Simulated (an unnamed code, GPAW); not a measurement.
# Ballistic transport through a Na chain with a C atom bridging one bond, from relaxation to T(E)

Aim: the conductance of a Na chain with a C atom bridging one bond after relaxation, and whether geometry, basis or functional moves it most.

Calculated with GPAW 26.7.0 and the unnamed code; unnamed-code plane waves; relaxation of the junction with the lead ends held, in the first sound run; inputs show where later runs differ.

Report form: the programs' logs are mostly left out.

## (1) The starting structure

The cell holds 15 atoms: 14 Na and 1 C. Cell: a = 9.000 Å, b = 9.000 Å, c = 46.400 Å, α = 90.0°, β = 90.0°, γ = 90.0°. Regions: left lead, 7 atoms (7 Na); channel, 1 atom (1 C); right lead, 7 atoms (7 Na). Vacuum lies along a and b. The structure is stacked along c, and the current runs across the ab planes.

## (2) Relaxing the atoms

Transmission follows bond lengths closely, so the atoms between the held lead ends are relaxed first, from a slightly shaken start that lets symmetry break.

input.yaml

```yaml
crystal:
  lattice:
    - [9.0, 0.0, 0.0]
    - [0.0, 9.0, 0.0]
    - [0.0, 0.0, 46.4]
  atoms:
    - { symbol: Na, position: [0.5, 0.5, 0.0355603448] }
    - { symbol: Na, position: [0.5, 0.5, 0.1066810345] }
    - { symbol: Na, position: [0.5, 0.5, 0.1778017241] }
    - { symbol: Na, position: [0.5, 0.5, 0.2489224138] }
    - { symbol: Na, position: [0.5, 0.5, 0.3200431034] }
    - { symbol: Na, position: [0.4952304233, 0.4968781743, 0.3914184946] }
    - { symbol: Na, position: [0.4982530446, 0.501752054, 0.4628064592] }
    - { symbol: C, position: [0.6328536687, 0.5033902126, 0.4996148823] }
    - { symbol: Na, position: [0.5069802833, 0.5024289631, 0.5373670327] }
    - { symbol: Na, position: [0.500671626, 0.5007165931, 0.6090492574] }
    - { symbol: Na, position: [0.5, 0.5, 0.6799568966] }
    - { symbol: Na, position: [0.5, 0.5, 0.7510775862] }
    - { symbol: Na, position: [0.5, 0.5, 0.8221982759] }
    - { symbol: Na, position: [0.5, 0.5, 0.8933189655] }
    - { symbol: Na, position: [0.5, 0.5, 0.9644396552] }
kpoints:
  mp_grid: { grid: [1, 1, 2] }
hamiltonian:
  xc: pbe
scf:
  occupations: { method: fermi_dirac, width: 0.1 }
relax:
  f_tol: 0.03
  max_steps: 80
  constraints: [{ sites: [0, 1, 2, 3, 4, 10, 11, 12, 13, 14] }]
```

Launch:

```sh
> dft run input.yaml --threads 4 --pin off --max-ram 8192MiB --backend cpu --events-out ev --progress --plain --runs-dir out
```

The job ended after 3.3 min (4 threads of Arm Neoverse V2, shared host; peak memory 3.3 GiB; 13 min of CPU time).

Relaxation path (22 of 26):

| step | energy less that of the first step (eV) | largest force component (eV/Å) |
| --- | --- | --- |
| 1 | 0.0000 | 1.6691 |
| 2 | -0.2434 | 0.8393 |
| 3 | -0.3699 | 0.0337 |
| 5 | -0.3910 | 0.1023 |
| 6 | -0.4201 | 0.1180 |
| 7 | -0.4767 | 0.1224 |
| 8 | -0.5279 | 0.1712 |
| 9 | -0.5886 | 0.2016 |
| 11 | -0.7466 | 0.3113 |
| 12 | -0.8677 | 0.4265 |
| 13 | -1.0764 | 0.5580 |
| 14 | -1.2699 | 0.5407 |
| 15 | -1.4026 | 0.2677 |
| 16 | -1.4400 | 0.0770 |
| 18 | -1.4539 | 0.0338 |
| 19 | -1.4583 | 0.0354 |
| 20 | -1.4629 | 0.0525 |
| 21 | -1.4666 | 0.0837 |
| 22 | -1.4697 | 0.0632 |
| 24 | -1.4728 | 0.0266 |
| 25 | -1.4733 | 0.0121 |
| 26 | -1.4735 | 0.0098 |

The atoms that moved most (Å):

| atom | dx | dy | dz | length |
| --- | --- | --- | --- | --- |
| Na7 | -1.776 | 1.807 | 0.178 | 2.540 |
| C8 | -1.410 | 0.032 | -1.568 | 2.109 |
| Na6 | 0.159 | -0.203 | 1.139 | 1.167 |
| Na9 | 0.097 | -0.331 | -1.017 | 1.074 |
| Na10 | -0.053 | -0.069 | -0.289 | 0.302 |

Numbers from this step:

```yaml
free_energy: -21047.6858 eV
smearing_term_ts: 0.4782 eV
symmetry_operations: 1
```

The relaxation lowered the energy of the cell by 1.47 eV.

## (3) Plane-wave reference (PBE)

A plane-wave run comes first: its basis does not favour the atoms, so it serves as the reference for the orbital bases.

This step: unnamed-code plane waves; Landauer transmission by layers, zero bias (unnamed code).

input.yaml

```yaml
crystal:
  lattice:
    - [9.0, 0.0, 0.0]
    - [0.0, 9.0, 0.0]
    - [0.0, 0.0, 46.4]
  atoms:
    - { symbol: Na, position: [0.5, 0.5, 0.0355603448] }
    - { symbol: Na, position: [0.5, 0.5, 0.1066810345] }
    - { symbol: Na, position: [0.5, 0.5, 0.1778017241] }
    - { symbol: Na, position: [0.5, 0.5, 0.2489224138] }
    - { symbol: Na, position: [0.5, 0.5, 0.3200431034] }
    - { symbol: Na, position: [0.5128975634, 0.4743331838, 0.4159589257] }
    - { symbol: Na, position: [0.300889886, 0.7025769601, 0.4666399792] }
    - { symbol: C, position: [0.4761608123, 0.5069479991, 0.4658203989] }
    - { symbol: Na, position: [0.517807896, 0.4656793286, 0.5154392694] }
    - { symbol: Na, position: [0.4947547497, 0.4930379269, 0.6028213574] }
    - { symbol: Na, position: [0.5, 0.5, 0.6799568966] }
    - { symbol: Na, position: [0.5, 0.5, 0.7510775862] }
    - { symbol: Na, position: [0.5, 0.5, 0.8221982759] }
    - { symbol: Na, position: [0.5, 0.5, 0.8933189655] }
    - { symbol: Na, position: [0.5, 0.5, 0.9644396552] }
kpoints:
  mp_grid: { grid: [1, 1, 2] }
hamiltonian:
  xc: pbe
scf:
  occupations: { method: fermi_dirac, width: 0.1 }
output:
  transmission:
    leads: [[0, 1]]
    e_range: [-2, 2]
    de: 0.025
    kmesh: [1, 1]
    reduced_basis: true
  write_potential: true
  write_density: true
  volumetric_format: npy
  elf: true
```

The job ended after 89 s (4 threads; peak memory 3.3 GiB).

Numbers from this step:

```yaml
free_energy: -21047.6864 eV
lead_level: 0 eV from the Fermi level
transmission_at_the_fermi_level_one_spin: 0.3702
open_channels_of_the_lead_at_the_fermi_level_one_spin: 1
step_of_the_potential_along_the_lead: 13.6 meV
offset_of_the_lead: 0 Å
filling_of_the_lead_less_its_bulk_value_in_size: 9.5 meV
conductance: 0.3695 G₀
```

One spin. Table of transmission, zone mean by energy, zero at the Fermi level:

| energy (eV) | transmission, zone mean |
| --- | --- |
| -2.000 | 0 |
| -1.900 | 0 |
| -1.800 | 0 |
| -1.700 | 0 |
| -1.600 | 0 |
| -1.500 | 0 |
| -1.400 | 0 |
| -1.300 | 0 |
| -1.200 | 0 |
| -1.100 | 0 |
| -1.000 | 0 |
| -0.900 | 0 |
| -0.800 | 0.0130 |
| -0.700 | 0.280 |
| -0.650 | 0.962 |
| -0.600 | 0.674 |
| -0.500 | 0.326 |
| -0.400 | 0.288 |
| -0.300 | 0.324 |
| -0.250 | 0.410 |
| -0.200 | 0.240 |
| -0.100 | 0.338 |
| 0.000 | 0.370 |
| 0.100 | 0.391 |
| 0.200 | 0.432 |
| 0.300 | 0.499 |
| 0.400 | 0.600 |
| 0.500 | 0.726 |
| 0.600 | 0.847 |
| 0.700 | 0.931 |
| 0.800 | 0.973 |
| 0.900 | 0.988 |
| 1.000 | 0.991 |
| 1.100 | 0.985 |
| 1.200 | 0.955 |
| 1.300 | 0.855 |
| 1.400 | 0.624 |
| 1.500 | 0.326 |
| 1.600 | 0.124 |
| 1.700 | 0.0376 |
| 1.800 | 0.0170 |
| 1.900 | 0.0372 |
| 2.000 | 0.0765 |

One spin. Table of open channels, zone mean by energy, zero at the Fermi level:

| energy (eV) | open channels, zone mean |
| --- | --- |
| -0.900 | 0 |
| -0.800 | 1 |
| -0.700 | 1 |
| -0.600 | 1 |
| -0.500 | 1 |
| -0.400 | 1 |
| -0.300 | 1 |
| -0.200 | 1 |
| -0.100 | 1 |
| 0.000 | 1 |
| 0.100 | 1 |
| 0.200 | 1 |
| 0.300 | 1 |
| 0.400 | 1 |
| 0.500 | 1 |
| 0.600 | 1 |
| 0.700 | 1 |
| 0.800 | 1 |
| 0.900 | 1 |
| 1.000 | 1 |
| 1.100 | 1 |
| 1.200 | 1 |
| 1.300 | 1 |
| 1.400 | 1 |
| 1.500 | 1 |
| 1.600 | 1 |
| 1.700 | 1 |
| 1.800 | 3 |
| 1.900 | 3 |
| 2.000 | 3 |

Crystal 0, spin -, k parallel (0, 0); distinct values, listed up to 1.5 1/Å. Table of Im kz of the slowest decaying states by energy, zero at the Fermi level:

| energy (eV) | decay 1 (Å⁻¹) | decay 2 (Å⁻¹) | decay 3 (Å⁻¹) | decay 4 (Å⁻¹) |
| --- | --- | --- | --- | --- |
| -2.0000 | 0.530 | 1.02 | 1.08 | 1.16 |
| -1.7500 | 0.467 | 0.982 | 1.05 | 1.13 |
| -1.5000 | 0.394 | 0.947 | 1.02 | 1.10 |
| -1.2500 | 0.304 | 0.910 | 0.990 | 1.07 |
| -1.0000 | 0.170 | 0.872 | 0.958 | 1.04 |
| -0.7500 | 0.832 | 0.924 | 1.01 | 1.16 |
| -0.5000 | 0.789 | 0.889 | 0.977 | 1.13 |
| -0.2500 | 0.745 | 0.853 | 0.942 | 1.10 |
| 0.0000 | 0.698 | 0.814 | 0.907 | 1.07 |
| 0.2500 | 0.647 | 0.774 | 0.870 | 1.04 |
| 0.5000 | 0.592 | 0.732 | 0.831 | 1.00 |
| 0.7500 | 0.531 | 0.687 | 0.791 | 0.970 |
| 1.0000 | 0.463 | 0.638 | 0.748 | 0.935 |
| 1.2500 | 0.382 | 0.585 | 0.703 | 0.899 |
| 1.5000 | 0.279 | 0.527 | 0.655 | 0.862 |
| 1.7500 | 0.0990 | 0.461 | 0.603 | 0.823 |
| 2.0000 | 0.385 | 0.545 | 0.782 | 0.860 |

Crystal 0, spin -, k parallel (0, 0). The Re kz of states that move upwards by energy, zero at the Fermi level:

| energy (eV) | channel 1 (Å⁻¹) | channel 2 (Å⁻¹) | channel 3 (Å⁻¹) |
| --- | --- | --- | --- |
| -0.900 | - | - | - |
| -0.800 | 0.149 | - | - |
| -0.700 | 0.219 | - | - |
| -0.600 | 0.271 | - | - |
| -0.500 | 0.315 | - | - |
| -0.400 | 0.354 | - | - |
| -0.300 | 0.389 | - | - |
| -0.200 | 0.421 | - | - |
| -0.100 | 0.451 | - | - |
| 0.000 | 0.479 | - | - |
| 0.100 | 0.505 | - | - |
| 0.200 | 0.531 | - | - |
| 0.300 | 0.555 | - | - |
| 0.400 | 0.578 | - | - |
| 0.500 | 0.601 | - | - |
| 0.600 | 0.623 | - | - |
| 0.700 | 0.644 | - | - |
| 0.800 | 0.664 | - | - |
| 0.900 | 0.685 | - | - |
| 1.000 | 0.704 | - | - |
| 1.100 | 0.723 | - | - |
| 1.200 | 0.742 | - | - |
| 1.300 | 0.761 | - | - |
| 1.400 | 0.779 | - | - |
| 1.500 | 0.797 | - | - |
| 1.600 | 0.816 | - | - |
| 1.700 | 0.834 | - | - |
| 1.800 | 0.0617 | 0.0617 | 0.852 |
| 1.900 | 0.176 | 0.176 | 0.871 |
| 2.000 | 0.241 | 0.241 | 0.892 |

The electrostatic potential energy of an electron (with the applied field's), less the Fermi level, planar mean oscillates, so the rows of the table below give means over windows of 3.34 Å about each position, cut where the curve ends. Its maxima inside the range that stand out by 2 % of the span (Å: eV): 3.3: 2.90, 6.7: 2.92, 9.9: 2.88, 13.2: 2.94, 16.8: 2.77, 20.6: 2.68, 22.8: 2.64, 26.1: 2.82, 29.7: 2.98, 33.2: 2.90, 36.5: 2.91, 39.9: 2.91, 43.1: 2.91. Its minima: 1.6: 1.59, 4.9: 1.57, 8.3: 1.58, 11.6: 1.58, 14.9: 1.51, 19.3: 1.31, 21.6: 0.703, 23.9: 1.34, 28.0: 1.52, 31.6: 1.57, 34.8: 1.59, 38.1: 1.57, 41.5: 1.58, 44.8: 1.58.

Electrostatic potential energy of an electron (with the applied field's), less the Fermi level, planar mean against z; means over each step:

| z (Å) | electrostatic potential energy of an electron (with the applied field's), less the Fermi level, planar mean (eV) |
| --- | --- |
| 1.67 | 2.46 |
| 5.01 | 2.46 |
| 8.35 | 2.46 |
| 11.69 | 2.46 |
| 15.03 | 2.37 |
| 18.37 | 2.24 |
| 21.71 | 2.11 |
| 25.05 | 2.32 |
| 28.39 | 2.43 |
| 31.73 | 2.45 |
| 35.07 | 2.47 |
| 38.41 | 2.45 |
| 41.75 | 2.46 |
| 45.09 | 2.38 |

Table of valence density, planar mean by z:

| z (Å) | valence density, planar mean (e/Å³) |
| --- | --- |
| 0 | 0.00436 |
| 1 | 0.0130 |
| 2 | 0.0682 |
| 3 | 0.00436 |
| 4 | 0.00538 |
| 5 | 0.136 |
| 6 | 0.00485 |
| 7 | 0.00452 |
| 8 | 0.0974 |
| 9 | 0.00838 |
| 10 | 0.00419 |
| 11 | 0.0233 |
| 12 | 0.0425 |
| 13 | 0.00468 |
| 14 | 0.00698 |
| 15 | 0.122 |
| 16 | 0.00325 |
| 17 | 0.00204 |
| 18 | 0.00212 |
| 19 | 0.0821 |
| 20 | 0.0119 |
| 21 | 0.0357 |
| 22 | 0.101 |
| 23 | 0.00931 |
| 24 | 0.132 |
| 25 | 0.00306 |
| 26 | 0.00270 |
| 27 | 0.00454 |
| 28 | 0.140 |
| 29 | 0.00476 |
| 30 | 0.00394 |
| 31 | 0.0235 |
| 32 | 0.0427 |
| 33 | 0.00434 |
| 34 | 0.00663 |
| 35 | 0.122 |
| 36 | 0.00458 |
| 37 | 0.00453 |
| 38 | 0.124 |
| 39 | 0.00636 |
| 40 | 0.00436 |
| 41 | 0.0428 |
| 42 | 0.0246 |
| 43 | 0.00434 |
| 44 | 0.00887 |
| 45 | 0.0976 |
| 46 | 0.00443 |

Electrostatic potential energy in the ca plane at fractional y = 0.493, with atoms of Na and C within 0.2 Å of it. With pseudopotentials it is smooth inside the atoms' cores, unlike the true potential.

Ten even steps from '0' (-33 eV) to '9' (1 eV), each cell a mean:
```
99999999999999999999999999999999999999999999
99999999999999999999999999999999999999999999
99999999999999999999999999999999999999999999
99999999999999999999999999999999999999999999
99999999999999999999999999999999999999999999
99999999999999999999999999999999999999999999
99999999999999999999999999999999999999999999
99999999999999999999999999999999899999999999
99999888899999998888899999999988888999999888
89998766789999998755689999999875578899998777
88987401478999987400279975699830047899988511
78987200178999987300079710069720027899987200
78987200278999988510379700059851158899987300
89998634688999998766789830279987678999998633
99998877889999999888999987899998889999998877
99999988999999999999999999999999999999999988
99999999999999999999999999999999999999999999
99999999999999999999999999999999999999999999
99999999999999999999999999999999999999999999
99999999999999999999999999999999999999999999
99999999999999999999999999999999999999999999
99999999999999999999999999999999999999999999
99999999999999999999999999999999999999999999
99999999999999999999999999999999999999999999
```
Columns run along c (16.0 Å, from fractional 0.27 to 0.61 of the cell; values clipped at the 3rd and 97th percentile), rows up along a (9.0 Å). Atoms in or near the plane, at fractional coordinates: Na at (0.32, 0.50), Na at (0.42, 0.51), C at (0.47, 0.48), Na at (0.60, 0.49).

Valence density in the ca plane at fractional y = 0.493, with atoms of Na and C within 0.2 Å of it. It is the smooth field of the valence electrons, not physical close to the nuclei.

Values in e/Å³, 13 rows by 16 columns, each cell a mean:
```
 0  0  0  0  0  0  0  0  0  0  0  0  0  0  0  0
 0  0  0  0  0  0  0  0  0  0  0  0  0  0  0  0
 0  0  0  0  0  0  0  0  0  0  0  0  0  0  0  0
 0  0  0  0  0  0  0  0  0  0  0  0  0  0  0  0
 0  0  0  0  0  0  0  0  0  0  0  0  0  0  0  0
 0  0  3  0  0  0  2  2  0  1  0  4  0  0  0  2
 0  0 11  1  0  0  4  4  1  1  0  6  1  0  0 11
 0  0  1  0  0  0  0  0  0  1  0  0  0  0  0  1
 0  0  0  0  0  0  0  0  0  0  0  0  0  0  0  0
 0  0  0  0  0  0  0  0  0  0  0  0  0  0  0  0
 0  0  0  0  0  0  0  0  0  0  0  0  0  0  0  0
 0  0  0  0  0  0  0  0  0  0  0  0  0  0  0  0
 0  0  0  0  0  0  0  0  0  0  0  0  0  0  0  0
```
Columns run along c (16.0 Å, from fractional 0.27 to 0.61 of the cell), rows up along a (9.0 Å). Atoms in or near the plane, at fractional coordinates: Na at (0.32, 0.50), Na at (0.42, 0.51), C at (0.47, 0.48), Na at (0.60, 0.49).

ELF in the ca plane at fractional y = 0.493, with atoms of Na and C within 0.2 Å of it. It is the smooth field of the valence electrons, not physical close to the nuclei.

Ten even steps from '0' (0.00) to '9' (0.97), each cell a mean:
```
12234454432100000000000000000000000001123444
22345566543211000000000000000000000011344555
34567777765422110000000000000000000124466777
56778888877543221100000000000000012345678888
78899999988764432110000000000000123467889999
89999999999876543211110000000001124578899999
89999988899987653110111111111100013688999888
79998522368998741000012333332100001489997533
38983000015898620000003555553000000279972000
05850122101798510144203777774024420169830022
02720455410598400455513888884145551059710355
12611534520488401543514885795144551049601543
02621555510588400455405872596135540059601544
03830245201698510133116875787202210169710355
16961000003888620000026777776310000379840011
59996200137887642101245555555421012578973100
89999765688876443223344443344433223468998644
89999999998764322233333322233333222346889988
88999999987642211222332222222222211234688999
67888998876421111112222222222221111113467888
45677887764211000011111111111111000012346777
23456666543210000000001111111000000001234566
12344555432100000000000000000000000001123455
12234444432100000000000000000000000000123444
```
Columns run along c (16.0 Å, from fractional 0.27 to 0.61 of the cell), rows up along a (9.0 Å). Atoms in or near the plane, at fractional coordinates: Na at (0.32, 0.50), Na at (0.42, 0.51), C at (0.47, 0.48), Na at (0.60, 0.49).

T at the Fermi level is 0.370 of 1 open channels a spin.

## (4) Double-zeta polarised basis

Localised orbitals split the wire into layers that couple to their neighbours alone, which is what the Green's function method needs; double zeta with polarisation is the usual level for numbers.

This step: GPAW LCAO, PAW setups; Landauer transmission from Green's functions with principal layers (ASE), zero bias (GPAW 26.7.0).

run.py

```python
import json
import numpy as np
from ase import Atoms
from ase.transport.calculators import TransportCalculator
from gpaw import GPAW, FermiDirac
from gpaw.lcao.tools import get_lcao_hamiltonian
from scipy.linalg import eigh

# The junction with lead layers at both ends, along the third cell vector
device = Atoms(
    ['Na', 'Na', 'Na', 'Na', 'Na', 'Na', 'Na', 'C', 'Na', 'Na', 'Na', 'Na', 'Na', 'Na', 'Na'],
    positions=[
        [4.50000, 4.50000, 1.65000],
        [4.50000, 4.50000, 4.95000],
        [4.50000, 4.50000, 8.25000],
        [4.50000, 4.50000, 11.55000],
        [4.50000, 4.50000, 14.85000],
        [4.61608, 4.26900, 19.30049],
        [2.70801, 6.32319, 21.65210],
        [4.28545, 4.56253, 21.61407],
        [4.66027, 4.19111, 23.91638],
        [4.45279, 4.43734, 27.97091],
        [4.50000, 4.50000, 31.55000],
        [4.50000, 4.50000, 34.85000],
        [4.50000, 4.50000, 38.15000],
        [4.50000, 4.50000, 41.45000],
        [4.50000, 4.50000, 44.75000]],
    cell=[[9.0, 0.0, 0.0], [0.0, 9.0, 0.0], [0.0, 0.0, 46.4]],
    pbc=True)

# One principal layer of the lead: the first 4 atoms of the device
lead = Atoms(
    ['Na', 'Na', 'Na', 'Na'],
    positions=[
        [4.50000, 4.50000, 1.65000],
        [4.50000, 4.50000, 4.95000],
        [4.50000, 4.50000, 8.25000],
        [4.50000, 4.50000, 11.55000]],
    cell=[[9.0, 0.0, 0.0], [0.0, 9.0, 0.0], [0.0, 0.0, 13.2]],
    pbc=True)

settings = dict(mode='lcao', basis='dzp', xc='PBE', h=0.2,
                occupations=FermiDirac(0.1), maxiter=250,
                mixer=dict(beta=0.1, nmaxold=8, weight=100.0),
                convergence=dict(density=0.0001))
energies = np.arange(-2, 2 + 1e-9, 0.025)
eta = 0.0001
n1, n2 = 1, 1
# k and -k transmit alike, so half of the mesh across the current serves
mesh = [(i, j) for i in range(n1) for j in range(n2) if (i, j) <= (-i % n1, -j % n2)]
weights = np.array([1 if (i, j) == (-i % n1, -j % n2) else 2 for i, j in mesh]) / (n1 * n2)

# [... helper functions left out ...]
fermi_lead = ground_state(lead, (1, 1, 9), 'lead.txt')
fermi_device = ground_state(device, (1, 1, 2), 'device.txt')
# [... loop over the mesh left out, but for ...]
        # Shift the lead onto the potential of the device's first layer
        shift = ((H[:, 0, 0] - H0[:, 0, 0]) / S0[0, 0]).real.mean()
# [...]
kT = 8.617333e-5 * 300
bias = [0.1, 0.2, 0.5, 1.0, 1.5, 2.0]
# [... integrals and printing left out ...]
```

Launch:

```sh
> OMP_NUM_THREADS=1 OPENBLAS_NUM_THREADS=1 python run.py
```

Numbers from this step:

| Property | Result |
| --- | --- |
| conductance | 0.3693 G₀ |
| thermopower | -8.125 μV/K |
| largest coupling past the next principal layer | 4.16e-12 eV |
| largest misfit of the first principal layer | 0.03785 eV |
| shift that aligns the lead | -6.10e-4 eV |
| basis functions of the junction | 251 |
| basis functions of a principal layer | 68 |
| transmission at the Fermi level (one spin) | 0.3675 |

One spin. Transmission, zone mean against energy, zero at the Fermi level:

| energy (eV) | transmission, zone mean |
| --- | --- |
| -2.000 | 1.2e-10 |
| -1.900 | 1.2e-10 |
| -1.800 | 1.2e-10 |
| -1.700 | 1.1e-10 |
| -1.600 | 1.1e-10 |
| -1.500 | 1.1e-10 |
| -1.400 | 1.1e-10 |
| -1.300 | 1.1e-10 |
| -1.200 | 1.0e-10 |
| -1.100 | 9.0e-11 |
| -1.000 | 5.3e-11 |
| -0.900 | 5.3e-10 |
| -0.825 | 0.172 |
| -0.800 | 0.0750 |
| -0.700 | 0.663 |
| -0.675 | 0.989 |
| -0.600 | 0.412 |
| -0.500 | 0.251 |
| -0.400 | 0.252 |
| -0.300 | 0.319 |
| -0.250 | 0.713 |
| -0.200 | 0.239 |
| -0.100 | 0.327 |
| 0.000 | 0.367 |
| 0.100 | 0.393 |
| 0.200 | 0.434 |
| 0.300 | 0.497 |
| 0.400 | 0.588 |
| 0.500 | 0.702 |
| 0.600 | 0.813 |
| 0.700 | 0.895 |
| 0.800 | 0.942 |
| 0.900 | 0.967 |
| 1.000 | 0.983 |
| 1.100 | 0.992 |
| 1.200 | 0.969 |
| 1.300 | 0.840 |
| 1.400 | 0.545 |
| 1.500 | 0.239 |
| 1.600 | 0.0792 |
| 1.700 | 0.0212 |
| 1.800 | 0.0159 |
| 1.900 | 0.0398 |
| 2.000 | 0.0878 |

Crossings of the lead's bands, unfolded to its shortest repeat. Table of open channels, zone mean by energy, zero at the Fermi level:

(Unchanged from step 3.)

Not self-consistent under bias; the bias window is split evenly. Table of current through one cell, from the zero-bias transmission by bias:

| bias (V) | current through one cell, from the zero-bias transmission (μA) |
| --- | --- |
| 0.100 | 2.86 |
| 0.200 | 5.68 |
| 0.500 | 14.2 |
| 1.000 | 30.9 |
| 1.500 | 55.6 |
| 2.000 | 75.2 |

The transmission of the three most open eigenchannels by energy, zero at the Fermi level:

| energy (eV) | channel 1 | channel 2 | channel 3 |
| --- | --- | --- | --- |
| -1.000 | 5.2e-11 | 0 | 0 |
| -0.800 | 0.0750 | 1.7e-9 | 0 |
| -0.600 | 0.412 | 4.2e-11 | 0 |
| -0.400 | 0.252 | 6.7e-11 | 0 |
| -0.200 | 0.239 | 7.4e-11 | 1.3e-12 |
| 0.000 | 0.367 | 7.0e-11 | 0 |
| 0.200 | 0.434 | 6.6e-11 | 0 |
| 0.400 | 0.588 | 6.1e-11 | 0 |
| 0.600 | 0.813 | 5.6e-11 | 0 |
| 0.800 | 0.942 | 4.9e-11 | 0 |
| 1.000 | 0.983 | 4.2e-11 | 0 |
| 1.200 | 0.969 | 3.5e-11 | 0 |
| 1.400 | 0.545 | 2.8e-11 | 0 |
| 1.600 | 0.0792 | 2.1e-11 | 0 |
| 1.800 | 0.0155 | 2.1e-4 | 1.0e-4 |
| 2.000 | 0.0828 | 0.00330 | 0.00170 |

At the Fermi level T is 0.367 against 0.370 in plane waves. Couplings past the next layer reach 4.2e-12 eV, small enough to drop; the matrix elements of the cell's first layer differ from the bulk lead's by up to 0.038 eV. That layer keeps its own values in the calculation, and only beyond it is the lead taken as perfect. The Fermi levels of lead and junction count from different zeros of potential, one for each periodic cell; with both set to zero, the small remaining shift is what aligns them. By hand: G = 0.3693 × 77.48 μS = 28.6 μS, a resistance of 34.9 kΩ; at 0.1 V a linear junction would pass 2.86 μA, and the integral over the bias window gives 2.86 μA. Mott's formula, S = -(π²/3)(k_B²T/e) d ln T/dE, has the prefactor 7.33 μV/K·eV at 300 K; T = 0.3585 at -0.025 eV and 0.3773 at 0.025 eV give a slope of 1.02 per eV and S = -7.51 μV/K, beside -8.12 μV/K from the thermal integral, which interpolates the same grid.

(Continued in part 2 of 2.)

[Logs are printed without paths, hosts, clocks, repeated set-up lines and the standing remarks that a program may print on its own settings, such as how far it seeks lower states.]

[Hosts, paths, dates, database ids (printed as entryN), source tags and the programs' standing remarks are cut or masked in the printed files.]
